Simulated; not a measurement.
# Scatterers in a linear Cu chain, part 2 of 4

Aim: how strongly do single defects scatter electrons in this chain?

DFT RPBE, plane waves, PAW; relaxation of a chain's period (the session's first sound run).

So far. Step 2 (The relaxed wire): The cell's length comes to 2.344 Å with no moment.

## 3. Bands of the perfect wire

This step: DFT RPBE, plane waves, PAW; channels and complex bands of a perfect chain.

At the relaxed period the Bloch states of the perfect chain are found at each energy: those that move forward count the open channels, and those that decay describe how a disturbance dies away inside the wire itself. An energy step of 0.035 eV is under the 0.039 eV that the program asks for its thermal average at 300 K.

Input file input.yaml:

```yaml
crystal:
  lattice:
    - [7.5, 0.0, 0.0]
    - [0.0, 7.5, 0.0]
    - [0.0, 0.0, 2.3442388202]
  atoms:
    - { symbol: Cu, position: [0.5, 0.5, 0.0] }
kpoints:
  mp_grid: { grid: [1, 1, 35] }
scf:
  occupations: { method: fermi_dirac, width: 0.05 }
hamiltonian:
  xc: rpbe
output:
  transmission:
    e_range: [-2, 2]
    de: 0.035
    kmesh: [1, 1]
    reduced_basis: true
    leads: [[0, 0]]
```

On the command line:

```
$ dft run input.yaml --threads 4 --pin off --max-ram 8192MiB --backend cpu --events-out ev --progress --plain --runs-dir out
```

Numbers of over 12 decimals in the logs are rounded to 6 here.

The program printed:

```text
[...]
Crystal: 1 atoms, lattice volume = 131.863 Å³
Basis set: ecut = 420 eV, 2551 PW (Γ)
Bands: 14, of which v1, the nominal top of the filled ones, is band 10 counted from 1 (9 counted from 0)
Symmetry: 16 space group operations
[...]
k-points: 18 of 35
[...]
SCF iter   1: F=—  HF=-6628.668567 eV  |F-HF|=—  |Δ(HF+E_count)|=         —  Δρ=5.85e-3  dr2=2.84e-2  ethr=1.77e-3  ⟨swp⟩=5.1  Hψ=1428  notcnv=0
[...]
SCF iter   6: F=-6628.669560 eV  HF=-6628.669560 eV  |F-HF|=5.88e-8  |Δ(HF+E_count)|=   5.58e-8  Δρ=8.62e-6  dr2=5.62e-8  ethr=5.26e-10  ⟨swp⟩=5.8  Hψ=930  notcnv=0
SCF 1 converged in 6 iterations: F = -6628.669560 eV  dr2 = 5.62e-8
[...]
transmission: 3 of 18 steps passed
transmission: 6 of 18 steps passed
[...]
transmission: 18 of 18 steps passed
SCF converged after 6 iterations
Free energy (F): -6628.669560 eV
[...]
Internal energy: -6628.654912 eV  (E = F + TS)
E sigma→0 (E₀):  -6628.662236 eV
Entropy (-TS):   -0.014648 eV (-14.648 meV/atom)
Fermi energy:    -3.182591 eV
[...]
--- Band table (eV; the first three rows and the last of 18) ---
  k-point 0: bands = [... 6 lower, -3.9801, -3.9771, -3.2682, -3.2682, -0.0192, -0.0192, 1.2439, 2.5859]
  k-point 1: bands = [... 6 lower, -3.9773, -3.9744, -3.2869, -3.2869, 0.0136, 0.0136, 1.2652, 2.6076]
  k-point 2: bands = [... 6 lower, -3.9692, -3.9664, -3.3407, -3.3407, 0.1100, 0.1100, 1.3292, 2.6728]
  k-point 17: bands = [... 6 lower, -3.6435, -3.6431, -3.3269, 0.7662, 3.4686, 6.4543, 6.4543, 7.5886]
--- Transmission ---
  basis      : 497 plane waves across, 3 finite elements along
  points     : 1, standing for a mesh of 1 x 1
  filling    : by the input's occupations and mesh, since the crystals that have channels conduct as metals do. If one of these is a semiconductor, that mesh has misplaced its level
  energies   : 115 from -2.000000 to 1.990000 eV about the Fermi level, 0.035000 eV apart; the leads are filled to 0.000000 eV, and channels, transmission and decay are at -0.005000 eV
  crystal 0  : Cu1, at the sites [0, 0], period 2.3442 Å: whole cells are its period
    offset         : up to 0.0000 Å between an atom of the period and one for which it stands
    filled         : 41.8 meV over the level at which it is neutral
    channels       : 1.000000e0 a spin
    conductance    : 1.4797e14 S/m² at 300 K; may be off by some 0.0 % by where its bands' edges are placed, 23.8 % from the distance to neutral
```

The job ended after 8.3 s (4 threads of Arm Neoverse V1, shared host; peak memory 0.43 GiB; 27 s of CPU time).

This step gave:

```yaml
energy_at_zero_smearing: -6628.6622 eV
channels_at_the_energy_nearest_the_fermi_level_one_spin: 1
conductance_of_the_lead_as_this_run_defines_it: 1.074 G₀
band_gap: 0 eV
```

The open channels of the lead, one spin by energy, zero at the Fermi level:

energy (eV), open channels of the lead, one spin and a bar from the least value:
```
   -2.000       1.00 
   -1.895       1.00 
   -1.790       1.00 
   -1.685       1.00 
   -1.615       1.00 
   -1.510       3.00 ############
   -1.405       3.00 ############
   -1.300       3.00 ############
   -1.195       3.00 ############
   -1.090       3.00 ############
   -0.985       3.00 ############
   -0.915       4.00 ##################
   -0.810       4.00 ##################
   -0.705       6.00 ##############################
   -0.600       6.00 ##############################
   -0.495       6.00 ##############################
   -0.390       4.00 ##################
   -0.285       4.00 ##################
   -0.215       4.00 ##################
   -0.110       3.00 ############
   -0.005       1.00 
    0.100       1.00 
    0.205       1.00 
    0.310       1.00 
    0.415       1.00 
    0.485       1.00 
    0.590       1.00 
    0.695       1.00 
    0.800       1.00 
    0.905       1.00 
    1.010       1.00 
    1.115       1.00 
    1.185       1.00 
    1.290       1.00 
    1.395       1.00 
    1.500       1.00 
    1.605       1.00 
    1.710       1.00 
    1.815       1.00 
    1.885       1.00
```

The slowest values at each energy, most degenerate partners merged, listed up to 1.5 1/Å. The Im kz of the slowest decaying states by energy, zero at the Fermi level:

| energy (eV) | decay 1 (Å⁻¹) | decay 2 (Å⁻¹) | decay 3 (Å⁻¹) | decay 4 (Å⁻¹) |
| --- | --- | --- | --- | --- |
| -2.000 | 0.509 | 0.734 | 1.16 | 1.18 |
| -1.790 | 0.363 | 0.662 | 1.09 | 1.11 |
| -1.615 | 0.143 | 0.592 | 1.03 | 1.04 |
| -1.405 | 0.491 | 0.928 | 0.938 | 1.28 |
| -1.195 | 0.353 | 0.793 | 0.802 | 1.26 |
| -0.985 | 0.0617 | 0.583 | 0.591 | 1.24 |
| -0.810 | 0.162 | 0.181 | 1.22 | 1.25 |
| -0.600 | 1.19 | 1.24 | 1.35 | - |
| -0.390 | 0.379 | 0.380 | 1.17 | 1.22 |
| -0.215 | 0.666 | 0.666 | 1.14 | 1.21 |
| -0.005 | 0.155 | 0.256 | 0.854 | 0.854 |
| 0.205 | 0.279 | 0.406 | 0.984 | 0.984 |
| 0.415 | 0.346 | 0.509 | 1.06 | 1.08 |
| 0.590 | 0.383 | 0.577 | 1.04 | 1.15 |
| 0.800 | 0.412 | 0.646 | 1.01 | 1.13 |
| 1.010 | 0.43 | 0.704 | 0.978 | 1.12 |
| 1.185 | 0.437 | 0.746 | 0.952 | 1.11 |
| 1.395 | 0.439 | 0.791 | 0.921 | 1.10 |
| 1.605 | 0.432 | 0.832 | 0.888 | 1.07 |
| 1.815 | 0.419 | 0.853 | 0.868 | 1.04 |

By hand: the program gives 1.4797 × 10^14 S/m² over the cell's cross-section of 56.25 Å² = 5.625 × 10^-19 m², so one cell conducts 8.323 × 10^-5 S. Divided by G0 = 2e²/h = 7.748 × 10^-5 S this is 1.07 G0, a resistance of 12.0 kΩ.

At the computed energy nearest the Fermi level there are 1 channel a spin, and the thermal average gives 1.07 G₀.

## 4. Relaxation of the scattering region, defect one Cu replaced by Mg

This step: DFT RPBE, plane waves, PAW; relaxation of a junction in a chain, ends held.

System of this step: linear Cu chain, one Cu replaced by Mg. The cell holds 13 atoms: 12 Cu and 1 Mg. Its edges and angles: a = 7.500 Å, b = 7.500 Å, c = 30.637 Å, α = 90.0°, β = 90.0°, γ = 90.0°. Regions: held atoms, 8 atoms (8 Cu); free atoms, 5 atoms (4 Cu and 1 Mg). Vacuum lies along a and b. The structure's axis is c.

5 atoms at the defect are free to relax, while 8 stay where the perfect chain has them, so that the ends still repeat as a lead.

Input file input.yaml:

```yaml
crystal:
  lattice:
    - [7.5, 0.0, 0.0]
    - [0.0, 7.5, 0.0]
    - [0.0, 0.0, 30.6371046627]
  atoms:
    - { symbol: Cu, position: [0.5, 0.5, 0.0] }
    - { symbol: Cu, position: [0.5, 0.5, 0.07651633] }
    - { symbol: Cu, position: [0.5, 0.5, 0.153032661] }
    - { symbol: Cu, position: [0.5, 0.5, 0.229548991] }
    - { symbol: Cu, position: [0.5, 0.5, 0.306065321] }
    - { symbol: Cu, position: [0.5, 0.5, 0.382581652] }
    - { symbol: Mg, position: [0.5, 0.5, 0.461741835] }
    - { symbol: Cu, position: [0.5, 0.5, 0.540902018] }
    - { symbol: Cu, position: [0.5, 0.5, 0.617418348] }
    - { symbol: Cu, position: [0.5, 0.5, 0.693934679] }
    - { symbol: Cu, position: [0.5, 0.5, 0.770451009] }
    - { symbol: Cu, position: [0.5, 0.5, 0.846967339] }
    - { symbol: Cu, position: [0.5, 0.5, 0.92348367] }
kpoints:
  mp_grid: { grid: [1, 1, 2] }
scf:
  occupations: { method: fermi_dirac, width: 0.05 }
hamiltonian:
  xc: rpbe
relax:
  constraints: [{ sites: [0, 1, 2, 3, 9, 10, 11, 12] }]
  f_tol: 0.03
  max_steps: 40
```

The program printed:

```text
[...]
Crystal: 13 atoms, lattice volume = 1723.337 Å³
Basis set: ecut = 420 eV, 33767 PW (Γ), exchange–correlation on 108×108×432 points (8 copies of the dense FFT grid, shifted against one another)
Bands: 143, of which v1, the nominal top of the filled ones, is band 119 counted from 1 (118 counted from 0)
Symmetry: 16 space group operations
[...]
k-points: 2
[...]
SCF iter   1: F=—  HF=-81470.305649 eV  |F-HF|=—  |Δ(HF+E_count)|=         —  Δρ=5.57e-3  dr2=4.64e-1  ethr=1.77e-3  ⟨swp⟩=9.0  Hψ=1304  notcnv=0  defer=2
[...]
SCF iter  10: F=-81470.309462 eV  HF=-81470.309477 eV  |F-HF|=1.56e-5  |Δ(HF+E_count)|=   3.86e-6  Δρ=2.32e-5  dr2=1.37e-5  ethr=9.45e-9  ⟨swp⟩=3.5  Hψ=731  notcnv=0
SCF 1 converged in 10 iterations: F = -81470.309462 eV  dr2 = 1.37e-5
[...]
relax step   1: F+E_penalty+E_count = -81470.30946150 eV  Δ(F+E_penalty+E_count) = +0.000e0 eV  max|allowed force component| = 1.813e-1 eV/Å  Δτ_max = 0.0000 Å  (10 SCF iters, dr2 threshold 2.25e-5 eV, accepted)
[...]
SCF iter   8: F=-81470.317763 eV  HF=-81470.317763 eV  |F-HF|=9.32e-7  |Δ(HF+E_count)|=   7.23e-7  Δρ=7.08e-6  dr2=1.04e-6  ethr=8.63e-10  ⟨swp⟩=3.0  Hψ=746  notcnv=0
SCF 2 converged in 8 iterations: F = -81470.317763 eV  dr2 = 1.04e-6
relax step   2: F+E_penalty+E_count = -81470.31776251 eV  Δ(F+E_penalty+E_count) = -8.301e-3 eV  max|allowed force component| = 8.922e-2 eV/Å  Δτ_max = 0.0180 Å  (8 SCF iters, dr2 threshold 2.05e-6 eV, accepted)
SCF iter   1: F=—  HF=-81470.321579 eV  |F-HF|=—  |Δ(HF+E_count)|=         —  Δρ=3.49e-4  dr2=1.67e-3  ethr=6.72e-6  ⟨swp⟩=4.0  Hψ=754  notcnv=0  defer=35
[...]
SCF iter  12: F=-81470.320937 eV  HF=-81470.320938 eV  |F-HF|=7.99e-8  |Δ(HF+E_count)|=   1.98e-7  Δρ=1.70e-6  dr2=5.34e-8  ethr=4.20e-11  ⟨swp⟩=3.0  Hψ=717  notcnv=0
SCF 3 converged in 12 iterations: F = -81470.320937 eV  dr2 = 5.34e-8
[...]
relax step   3: F+E_penalty+E_count = -81470.32093743 eV  Δ(F+E_penalty+E_count) = -3.175e-3 eV  max|allowed force component| = 3.704e-3 eV/Å  Δτ_max = 0.0195 Å  (12 SCF iters, accepted)
SCF converged after 12 iterations
Free energy (F): -81470.320937 eV
[...]
Internal energy: -81470.160528 eV  (E = F + TS)
E sigma→0 (E₀):  -81470.240733 eV
Entropy (-TS):   -0.160409 eV (-12.339 meV/atom)
Fermi energy:    -3.030122 eV
[...]
--- Forces (eV/Å), atoms counted from 1 ---
  atom   1  Cu     0.00000000    -0.00000000    -0.02146868
  atom   2  Cu     0.00000000     0.00000000     0.02403096
  atom   3  Cu    -0.00000000    -0.00000000    -0.04388819
  atom   4  Cu     0.00000000     0.00000000    -0.12349385
  atom   5  Cu    -0.00000000    -0.00000000    -0.00370410
  atom   6  Cu    -0.00000000    -0.00000000     0.00214354
  atom   7  Mg     0.00000000     0.00000000     0.00000000
  atom   8  Cu    -0.00000000    -0.00000000    -0.00214354
  atom   9  Cu    -0.00000000     0.00000000     0.00370410
  atom  10  Cu     0.00000000     0.00000000     0.12349385
  atom  11  Cu    -0.00000000    -0.00000000     0.04388819
  atom  12  Cu     0.00000000     0.00000000    -0.02403096
  atom  13  Cu     0.00000000    -0.00000000     0.02146868
  max |Σ_I F_I| component: 1.73e-17 eV/Å
--- Relaxed structure (3 steps of the walk, 3 accepted, 0 SCFs on fresh bases) ---
  F+E_penalty+E_count = -81470.32093743 eV   max|allowed force component| = 3.704e-3 eV/Å
  atoms:
    - { symbol: Cu, position: [0.5, 0.5, -1.5384614415747677e-10] }
    - { symbol: Cu, position: [0.5, 0.5, 0.076516] }
    - { symbol: Cu, position: [0.5, 0.5, 0.153033] }
    - { symbol: Cu, position: [0.5, 0.5, 0.229549] }
    - { symbol: Cu, position: [0.5, 0.5, 0.305007] }
    - { symbol: Cu, position: [0.5, 0.5, 0.381355] }
    - { symbol: Mg, position: [0.5, 0.5, 0.461742] }
    - { symbol: Cu, position: [0.5, 0.5, 0.542129] }
    - { symbol: Cu, position: [0.5, 0.5, 0.618477] }
    - { symbol: Cu, position: [0.5, 0.5, 0.693935] }
    - { symbol: Cu, position: [0.5, 0.5, 0.770451] }
    - { symbol: Cu, position: [0.5, 0.5, 0.846967] }
    - { symbol: Cu, position: [0.5, 0.5, 0.923484] }
```

It took 31 s on 4 threads; peak memory 2.4 GiB; 1.9 min of CPU time.

The steps of the relaxation:

| step | energy less that of the first step (eV) | largest force component (eV/Å) |
| --- | --- | --- |
| 1 | 0.0000 | 0.1813 |
| 2 | -0.0083 | 0.0892 |
| 3 | -0.0115 | 0.0037 |

The run keeps the 16 symmetry operations that it works with, so distortions that break them were not tested.

The atoms that moved most (Å):

| atom | dx | dy | dz | length |
| --- | --- | --- | --- | --- |
| Cu6 | 0.000 | 0.000 | -0.038 | 0.038 |
| Cu8 | 0.000 | 0.000 | 0.038 | 0.038 |
| Cu9 | 0.000 | 0.000 | 0.032 | 0.032 |
| Cu5 | 0.000 | 0.000 | -0.032 | 0.032 |

This step gave:

```
energy at zero smearing : -81470.2407 eV
```

The largest force component on a free atom ends at 0.004 eV/Å, under the limit of 0.03. Mg ends nearest to Cu at 2.46 Å and Cu at 2.46 Å.

(Continued in part 3 of 4.)

[Logs are printed without paths, hosts, clocks, repeated set-up lines and the standing remarks that a program may print on its own settings, such as how far it seeks lower states.]

[Hosts, paths, dates, database ids (printed as entryN), source tags and the programs' standing remarks are cut or masked in the printed files.]
